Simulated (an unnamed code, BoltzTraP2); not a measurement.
## Band extrema and thermoelectric coefficients of KMgBr3 (invented, perovskite type)

How do electrons and holes move in KMgBr3 (invented, perovskite type)? Find the band edges, their curvature and the transport coefficients against doping.

Method: DFT PBE, scalar-relativistic, plane waves, PAW, in the unnamed code.

Report form: the programs' logs are mostly left out.

## (1) Set-up

The structure is cubic, space group Pm-3m (No. 221). Conventional cell: a = 5.360 Å, b = 5.360 Å, c = 5.360 Å, α = 90.00°, β = 90.00°, γ = 90.00°. Nearest to K lie 12 Br at 3.79 Å. Nearest to Mg lie 6 Br at 2.68 Å. Nearest to Br lie 2 Mg at 2.68 Å and 4 K at 3.79 Å. Farther neighbours and most contacts between anions are not listed.

## (2) A first look on a coarse mesh

A cheap first run: it tells metal from semiconductor and sets the mesh and the occupations of what follows.

Contents of input.yaml:

```yaml
crystal:
  lattice:
    - [5.36, 0.0, 0.0]
    - [0.0, 5.36, 0.0]
    - [0.0, 0.0, 5.36]
  atoms:
    - { symbol: K, position: [0.0, 0.0, 0.0] }
    - { symbol: Mg, position: [0.5, 0.5, 0.5] }
    - { symbol: Br, position: [0.5, 0.5, 0.0] }
    - { symbol: Br, position: [0.5, 0.0, 0.5] }
    - { symbol: Br, position: [0.0, 0.5, 0.5] }
kpoints:
  mp_grid: { grid: [4, 4, 4] }
hamiltonian:
  xc: pbe
scf:
  occupations: { method: gaussian, width: 0.1 }
output:
  forces: true
  stress: true
  eigenvalues: true
```

Launch:

```console
dft run input.yaml --threads 4 --pin off --max-ram 9216MiB --backend cpu --events-out ev --progress --plain --runs-dir out
```

It took 0.39 s on 4 threads of AMD EPYC 9R45, shared host; peak memory 0.44 GiB; 1.2 s of CPU time.

A gap read on the k-mesh alone can miss the band edges.

Numbers from this step:

| Property | Result |
| --- | --- |
| free energy | -11818.9168 eV |
| pressure | 0.01326 GPa |
| energy per atom | -2363.7834 eV |
| volume per atom | 30.80 Å³ |
| VBM k | -0.5, -0.5, -0.5 |
| CBM k | 0, 0, 0 |
| gap on the ground-state mesh | 2.665 eV |
| direct gap on the ground-state mesh | 3.134 eV |

The cell starts near rest (0.0 GPa), and the mesh shows a gap of 2.67 eV.

## (3) Relaxing the structure

Band edges move by tens of meV for each per cent of volume, so cell and ions are relaxed before anything is read from the bands.

input.yaml, the sections that differ from step 2:

```yaml
scf:
  occupations: { method: gaussian, width: 0.02 }
output:
  forces: true
  stress: true
  eigenvalues: true
  write_density: true
  write_potential: true
  elf: true
  volumetric_format: npy
relax:
  adjacent_minimum: "off"
  f_tol: 0.005
  max_steps: 80
  cell: { stress_tol: 0.05 }
# crystal, kpoints, hamiltonian: as in step 2
```

Run time: 0.84 s. Hardware: 4 threads; peak memory 0.47 GiB.

Little changed from the start: no atom moved by 0.005 Å and no cell edge by 0.1 %.

Numbers from this step:

```
pressure : 0.01323 GPa
```

Electrostatic potential energy in the ac plane at fractional y = 0.500, with atoms of Mg and Br within 0.2 Å of it. With pseudopotentials it is smooth inside the atoms' cores, unlike the true potential.

Ten even steps from '0' (-72 eV) to '9' (8 eV), each cell a mean:
```
999997200389999
999998534799999
999999888999999
999999999999999
899999888999998
358998756899973
016997401689840
016997300589830
137998534789852
679999877899987
999999999999999
999999999999999
999999766899999
999997311599999
999996100389999
```
Columns run along a (5.4 Å; values clipped at the 3rd and 97th percentile), rows up along c (5.4 Å). Atoms in or near the plane, at fractional coordinates: Mg at (0.50, 0.50), Br at (0.50, 0.00), Br at (0.00, 0.50).

ELF in the ac plane at fractional y = 0.500, with atoms of Mg and Br within 0.2 Å of it. It is the smooth field of the valence electrons, not physical close to the nuclei.

Ten even steps from '_' (0.01) to '@' (0.87), each cell a mean:
```
____..++@@@@++..::%%@@%%--____
______::##@@@@##%%@@%%++..____
==::____--##@@@@@@%%**::__..--
%%##==....==**####++::__::++%%
@@@@%%==............__::**%%@@
##@@@@##--__..--::__..++%%@@%%
__++@@@@==__==--==::..##@@%%::
__--@@@@==..==------..##@@##..
==##@@%%==__--====....**@@@@++
@@@@@@**::____..____..==##@@@@
@@%%**::__::======--....--##@@
**==..__::**%%@@@@##==..__::++
..____..**@@@@@@@@@@%%==____..
______==%%@@##--++@@@@##::____
____..**@@@@==____##@@%%==____
```
Columns run along a (5.4 Å), rows up along c (5.4 Å). Atoms in or near the plane, at fractional coordinates: Mg at (0.50, 0.50), Br at (0.50, 0.00), Br at (0.00, 0.50).

Valence density in the ac plane at fractional y = 0.500, with atoms of Mg and Br within 0.2 Å of it. It is the smooth field of the valence electrons, not physical close to the nuclei.

Values in e/Å³, 15 rows by 15 columns, each cell a mean:
```
 0  0  0  0  0  1  1  1  1  1  1  0  0  0  0
 0  0  0  0  0  1  1  1  1  1  0  0  0  0  0
 0  0  0  0  0  0  0  1  1  0  0  0  0  0  0
 0  0  0  0  0  0  0  0  0  0  0  0  0  0  0
 1  0  0  0  0  0  0  0  0  0  0  0  0  0  1
 1  1  1  0  0  0  1  2  1  0  0  0  0  1  1
 1  1  1  0  0  0  4 15 11  1  0  0  1  1  1
 0  1  1  0  0  0  6 21 15  2  0  0  1  1  1
 1  1  1  0  0  0  2  6  4  1  0  0  0  1  1
 1  1  0  0  0  0  0  0  0  0  0  0  0  1  1
 0  0  0  0  0  0  0  0  0  0  0  0  0  0  0
 0  0  0  0  0  0  0  0  0  0  0  0  0  0  0
 0  0  0  0  0  0  1  1  1  1  0  0  0  0  0
 0  0  0  0  0  1  1  1  1  1  0  0  0  0  0
 0  0  0  0  0  1  1  0  1  1  1  0  0  0  0
```
Columns run along a (5.4 Å), rows up along c (5.4 Å). Atoms in or near the plane, at fractional coordinates: Mg at (0.50, 0.50), Br at (0.50, 0.00), Br at (0.00, 0.50).

## (4) Tighter thresholds

The runs that follow take small differences, which need a base closer to rest than an ordinary relaxation gives.

input.yaml: that of step 3 with these lines changed.

```diff
@@ -16,3 +16,3 @@
 scf:
-  occupations: { method: gaussian, width: 0.02 }
+  occupations: { method: fixed }
 output:
@@ -27,4 +27,4 @@
   adjacent_minimum: "off"
-  f_tol: 0.005
-  max_steps: 80
-  cell: { stress_tol: 0.05 }
+  f_tol: 0.001
+  max_steps: 60
+  cell: { stress_tol: 0.01 }
```

Run time: 1.3 s. Hardware: 4 threads; peak memory 0.47 GiB; 4.1 s of CPU time.

Little changed from the start: no atom moved by 0.005 Å and no cell edge by 0.1 %.

This step gave:

- pressure: 0.005099 GPa
- volume per atom: 30.81 Å³
- gap on the ground-state mesh: 2.664 eV
- direct gap on the ground-state mesh: 3.133 eV

ELF in the ac plane at fractional y = 0.500, with atoms of Mg and Br within 0.2 Å of it. It is the smooth field of the valence electrons, not physical close to the nuclei.

Ten even steps from '0' (0.01) to '9' (0.87), each cell a mean:
```
001599512898300
000279978985100
420037999862013
874114677520258
998411111102689
799730132015898
059940434217982
039941433317971
479840344116995
999620010014799
986202444311379
641026899741025
100169999984001
000489735997200
001699400798400
```
Columns run along a (5.4 Å), rows up along c (5.4 Å). Atoms in or near the plane, at fractional coordinates: Mg at (0.50, 0.50), Br at (0.50, 0.00), Br at (0.00, 0.50).

Valence density in the ac plane at fractional y = 0.500, with atoms of Mg and Br within 0.2 Å of it. It is the smooth field of the valence electrons, not physical close to the nuclei.

Ten steps, logarithmic in the rise over the least value, from '0' (0 e/Å³) to '9' (21 e/Å³), each cell a mean:
```
000013333321000
000012333320000
000001232210000
110000111100001
221100011000122
432100244101233
233211698411233
233211799411333
333211476201233
332100111000123
211000111000011
000001222110000
000012333210000
000013333321000
000023322421000
```
Columns run along a (5.4 Å), rows up along c (5.4 Å). Atoms in or near the plane, at fractional coordinates: Mg at (0.50, 0.50), Br at (0.50, 0.00), Br at (0.00, 0.50).

Electrostatic potential energy in the ac plane at fractional y = 0.500, with atoms of Mg and Br within 0.2 Å of it. With pseudopotentials it is smooth inside the atoms' cores, unlike the true potential.

Ten even steps from '0' (-72 eV) to '9' (8 eV), each cell a mean:
```
999997200389999
999998534799999
999999888999999
999999999999999
899999888999998
358998756899973
016997401689840
016997300589830
137998534789852
679999877899987
999999999999999
999999999999999
999999766899999
999997311599999
999996100389999
```
Columns run along a (5.4 Å; values clipped at the 3rd and 97th percentile), rows up along c (5.4 Å). Atoms in or near the plane, at fractional coordinates: Mg at (0.50, 0.50), Br at (0.50, 0.00), Br at (0.00, 0.50).

## (5) Band mesh and path

A mesh of 10×10×10 points at fixed density shows where the extrema lie and feeds the interpolation.

Contents of input.yaml:

```yaml
crystal:
  lattice:
    - [5.3605768829, 0.0, 0.0]
    - [0.0, 5.3605768829, 0.0]
    - [0.0, 0.0, 5.3605768829]
  atoms:
    - { symbol: K, position: [0.0, 0.0, 0.0] }
    - { symbol: Mg, position: [0.5, 0.5, 0.5] }
    - { symbol: Br, position: [0.5, 0.5, 0.0] }
    - { symbol: Br, position: [0.5, 0.0, 0.5] }
    - { symbol: Br, position: [0.0, 0.5, 0.5] }
kpoints:
  mp_grid: { grid: [4, 4, 4] }
  band_path:
    path:
      - [[0.0, 0.0, 0.0], [0.0, 0.5, 0.0], [0.5, 0.5, 0.0], [0.0, 0.0, 0.0], [0.5, 0.5, 0.5], [0.0, 0.5, 0.0]]
      - [[0.5, 0.5, 0.5], [0.5, 0.5, 0.0]]
    npoints: 8
hamiltonian:
  xc: pbe
scf:
  occupations: { method: gaussian, width: 0.01 }
  n_extra_bands: 11
output:
  eigenvalues: true
  boltztrap: { nscf_kmesh: [10, 10, 10] }
checkpoint:
  read: start.run
  write: ck
  compress: false
  write_wavefunctions: false
  write_every: 100000
```

Run time: 1.7 s. Hardware: 4 threads; peak memory 0.47 GiB.

Numbers from this step:

- free energy: -11818.9165 eV
- energy per atom: -2363.7833 eV
- gap on the ground-state mesh: 2.663 eV
- direct gap on the ground-state mesh: 3.132 eV

The electronic bands at the labelled points (eV, zero at the Fermi level of the run; v1 is the highest filled band, c1 the lowest empty one):

```
    point     v4     v3     v2     v1    c1    c2    c3    c4
        Γ  -2.09  -1.80  -1.80  -1.80  1.33  2.98  4.85  4.85
  halfway  -2.26  -2.21  -1.90  -1.90  2.29  3.66  5.16  5.48
        X  -2.50  -2.32  -1.94  -1.94  3.53  4.95  4.98  6.20
  halfway  -2.51  -2.21  -2.11  -1.70  4.04  5.31  5.53  5.84
        M  -2.53  -2.53  -2.41  -1.35  5.42  5.43  5.43  5.63
  halfway  -2.32  -2.11  -2.09  -1.74  2.92  4.21  5.62  5.65
        Γ  -2.09  -1.80  -1.80  -1.80  1.33  2.98  4.85  4.85
  halfway  -2.81  -1.74  -1.74  -1.74  3.27  4.49  5.71  5.71
        R  -2.40  -1.33  -1.33  -1.33  4.01  4.32  4.32  4.32
  halfway  -2.58  -1.84  -1.74  -1.62  4.16  4.91  5.26  5.66
        X  -2.50  -2.32  -1.94  -1.94  3.53  4.95  4.98  6.20
jump to R  -2.40  -1.33  -1.33  -1.33  4.01  4.32  4.32  4.32
  halfway  -2.40  -1.74  -1.74  -1.34  4.57  4.81  4.81  4.95
        M  -2.53  -2.53  -2.41  -1.35  5.42  5.43  5.43  5.63
```

On this path the gap is indirect, 2.66 eV, with the valence top at R and the conduction bottom at Γ. The least direct gap is 3.13 eV.

## (6) Effective masses

The curvature is taken from levels at small steps around each extremum, in 13 directions and at two step lengths.

input.yaml, the sections that differ from step 5:

```yaml
kpoints:
  mp_grid: { grid: [4, 4, 4] }
output:
  eigenvalues: true
  eigenstates:
    kpoints:
      - [0.0, 0.0, 0.0]
      - [0.006825298, 0.0, 0.0]
      - [0.0, 0.006825298, 0.0]
      - [0.0, 0.0, 0.006825298]
      - [0.004826215, 0.004826215, 0.0]
      - [0.004826215, -0.004826215, 0.0]
      - [0.004826215, 0.0, 0.004826215]
      - [0.004826215, 0.0, -0.004826215]
      [... 151 more points cut here ...]
# crystal, hamiltonian, scf, checkpoint: as in step 5
```

Run time: 2.6 s. Hardware: 4 threads; peak memory 0.66 GiB.

Numbers from this step:

| Item | Value |
| --- | --- |
| gap | 2.663 eV |
| least direct gap at the extrema | 3.132 eV |

Principal masses from central differences at 0.008 and 0.03 1/Å; none where several bands meet, where no mass tensor could be fitted or where the gap at the point is too small for a parabola. Band extrema:

```
      band  point    k1    k2    k3  valleys in the zone  degeneracy  E - E_VBM (eV)  direct gap there (eV)  m1 (m_e)  m2 (m_e)  m3 (m_e)  DOS mass of one valley (m_e)  conductivity mass (m_e)  non-parabolicity (1/eV)
conduction      Γ     0     0     0                    1           1           2.663                  3.132      0.27      0.27      0.27                          0.27                     0.27                        -
   valence      R  -0.5  -0.5  -0.5                    1           3               0                  5.343         -         -         -                             -                        -                        -
   valence      Γ     0     0     0                    1           3         -0.4686                  3.132         -         -         -                             -                        -                        -
```

Cartesian directions of the cell. Directional masses, by row:

```
      band  point  branch from the edge  offset from the edge (eV)  m along 100 (m_e)  m along 010 (m_e)  m along 001 (m_e)  m along 110 (m_e)  m along 101 (m_e)  m along 011 (m_e)  m along 111 (m_e)
conduction      Γ                     1                          0               0.27               0.27               0.27               0.27               0.27               0.27               0.27
   valence      R                     1                          0                 28                 28                 28               2.33               2.33               2.33               1.79
   valence      R                     2                          0              0.723              0.723              0.723               1.01               1.01               1.01              0.895
   valence      R                     3                          0              0.723              0.723              0.723              0.727              0.727              0.727              0.895
   valence      Γ                     1                          0               1.91               1.91               1.91               8.13               8.13               8.13               3.95
   valence      Γ                     2                          0               1.91               1.91               1.91                1.9                1.9                1.9               3.95
   valence      Γ                     3                          0               0.37               0.37               0.37              0.322              0.322              0.322              0.309
```

The band alignment (eV, zero at the valence-band maximum):

```
              energy (eV)
conduction Γ         2.66
   valence R         0.00
   valence R         0.00
   valence R         0.00
   valence Γ        -0.47
   valence Γ        -0.47
   valence Γ        -0.47
```

The refined gap is 2.663 eV, within a few meV of the value on the ground-state mesh. The valence top is threefold here, which spin–orbit coupling would split.

(Part 1 of 3 ends here.)

[Launcher and loader lines and one remark on files are left out of these logs.]

[Logs are printed without paths, hosts, clocks, repeated set-up lines and the standing remarks that a program may print on its own settings, such as how far it seeks lower states.]

[Hosts, paths, dates, database ids (printed as entryN), source tags and the programs' standing remarks are cut or masked in the printed files.]
